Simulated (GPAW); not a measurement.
Records of electronic-structure calculations.

1T-NiS2 monolayer: simulated STM images. The cell holds 3 atoms: 2 S and 1 Ni. Cell: a = 3.353 Å, b = 3.353 Å, c = 20.353 Å, α = 90.0°, β = 90.0°, γ = 120.0°. Vacuum lies along c. The calculation used GPAW, PAW setups; slab in vacuum (and 1 further level or step) in GPAW 26.7.0, with mode pw, cutoff 400 eV, PBE, k mesh (9, 9), fermi-dirac smearing, smearing width 0.05 eV, nbands 160, dipole on, probe 6.8 Å, height 3 Å, vac 9 Å, STM (-1.5, 2) V in one of its runs. The work function, upper and lower face (Fermi level placed in the gap by the smearing) is 5.553 and 5.561 eV, the ionisation energy from the upper face (highest filled level on the mesh) is 5.83 eV and the electron affinity from the upper face (lowest empty Kohn-Sham level on the mesh) is 5.21 eV. The dipole along the normal is 4.0e-4 e Å and the corrugation at -1.5 V is 0.323 Å. The corrugation at 2 V is 0.302 Å. It took 2 runs, 5.9 min in all on 1 thread of Arm Neoverse V1, shared host (the runs of this entry). The tip height varies by 0.30 to 0.32 Å over the cell, much the same at every bias tried. Negative sample bias images filled states, positive bias empty ones. The levels nearest the Fermi level on the mesh lie 0.619 eV apart, so the slab is gapped there: the smearing puts the Fermi level inside the gap, and from either face the ionisation energy is the work function plus 0.28 eV. Both are Kohn-Sham levels on the mesh, and semilocal gaps are too small, so the affinity tends to come out too large and the ionisation energy too small. This run has no spin polarisation, although Ni can carry a moment. The images are of Tersoff-Hamann type: an s-wave tip, no tip-sample forces, heights closer than in a microscope. The runs had no spin polarisation, so a magnetic state, which thin layers of d-metal atoms can have, wasn't tested. The layer's cell and atoms come from the relaxation; spin-orbit coupling and temperature are left out.

```xyz
3
Lattice="3.3531 0.0000 0.0000 -1.6766 2.9039 0.0000 0.0000 0.0000 20.3528" Properties=species:S:1:pos:R:3
S     1.6766    0.9680    9.0000
Ni    0.0000    0.0000   10.1764
S     0.0000    1.9359   11.3528
```

[Logs are printed without paths, hosts, clocks, repeated set-up lines and the standing remarks that a program may print on its own settings, such as how far it seeks lower states.]

[Hosts, paths, dates, database ids (printed as entryN), source tags and the programs' standing remarks are cut or masked in the printed files.]
